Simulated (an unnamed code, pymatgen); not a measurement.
# Powder indexing, worked

A single-phase powder gives the lines below with neutrons of λ = 1.225 Å. It contains Ba, Cu and N. Its calculated density is 7.12 g/cm³.

Simulated with pymatgen: kinematic powder neutron diffraction, constant wavelength, bound coherent scattering lengths of natural elements, Lorentz factor 1/(sin² θ cos θ), nuclear scattering alone; isotropic B of 1.21 Å² (Ba), 1.33 Å² (Cu) and 2.12 Å² (N). Listed are lines of intensity 0.1 or more between 5° and 85°.

```tsv
2θ (°)	I
16.365	44.1
23.223	12.9
28.542	48.4
33.075	100.0
37.113	29.7
40.806	7.0
47.475	89.1
50.551	17.4
53.496	3.4
56.332	35.5
59.079	35.4
61.748	8.2
64.352	4.0
69.402	18.0
71.862	10.7
74.289	1.9
76.686	18.6
79.061	52.2
81.416	7.5
83.757	0.9
```

**Task.** Index the lines, give the cell and say what the absences tell of the space group.

Take 1/d² = (2 sin θ/λ)² for each line. The values are whole multiples N of one number, 0.053993 Å⁻², so the metric is cubic with N = h² + k² + l².

```
2θ (°)  1/d² (Å⁻²)   N       hkl  a = d√N (Å)
16.365     0.05400   1       100       4.3035
23.223     0.10799   2       110       4.3036
28.542     0.16198   3       111       4.3036
33.075     0.21597   4       200       4.3036
37.113     0.26996   5       210       4.3036
40.806     0.32396   6       211       4.3036
47.475     0.43194   8       220       4.3036
50.551     0.48594   9  221, 300       4.3036
53.496     0.53994  10       310       4.3036
56.332     0.59391  11       311       4.3036
59.079     0.64792  12       222       4.3036
61.748     0.70191  13       320       4.3036
64.352     0.75590  14       321       4.3036
69.402     0.86389  16       400       4.3036
71.862     0.91788  17  322, 410       4.3036
74.289     0.97188  18  411, 330       4.3036
76.686     1.02586  19       331       4.3036
79.061     1.07986  20       420       4.3036
81.416     1.13385  21       421       4.3036
83.757     1.18784  22       332       4.3036
```

Cell: a = 4.3036 Å; volume 79.7 Å³.

In the true structure no condition holds for general hkl: the lattice is primitive. The space group sets no further condition on zones or rows. Absences alone leave P23, Pm-3, P432, P-43m and Pm-3m; intensities must choose among them.

The cell's mass is ρV/1.6605 = 342 u, which 1 × BaCu3N (341.97 u each) matches.

The pattern was computed from this structure, BaCu3N, Pm-3m (no. 221):

| site | atom | x | y | z |
| --- | --- | --- | --- | --- |
| 1a | Ba | 0 | 0 | 0 |
| 3c | Cu | 1/2 | 0 | 1/2 |
| 1b | N | 1/2 | 1/2 | 1/2 |

The structure is made up (other elements in a known structure type) and was relaxed with DFT (PBEsol) in that symmetry; it need not be stable.

Wall times of the underlying runs (BaCu3N), all on 4 threads of Intel Xeon Platinum 8488C (Sapphire Rapids), shared host:

| program | run | level | atoms | k-mesh | cutoff | wall time |
| --- | --- | --- | --- | --- | --- | --- |
| pymatgen | neutron powder pattern | – | – | – | – | 1.3 s |
| unnamed code | cell relaxation | PBEsol, spin-polarised | 5 | 6×6×6 | 420 eV | 18 s |

[Logs are printed without paths, hosts, clocks, repeated set-up lines and the standing remarks that a program may print on its own settings, such as how far it seeks lower states.]

[A formula made up here can match a known compound.]
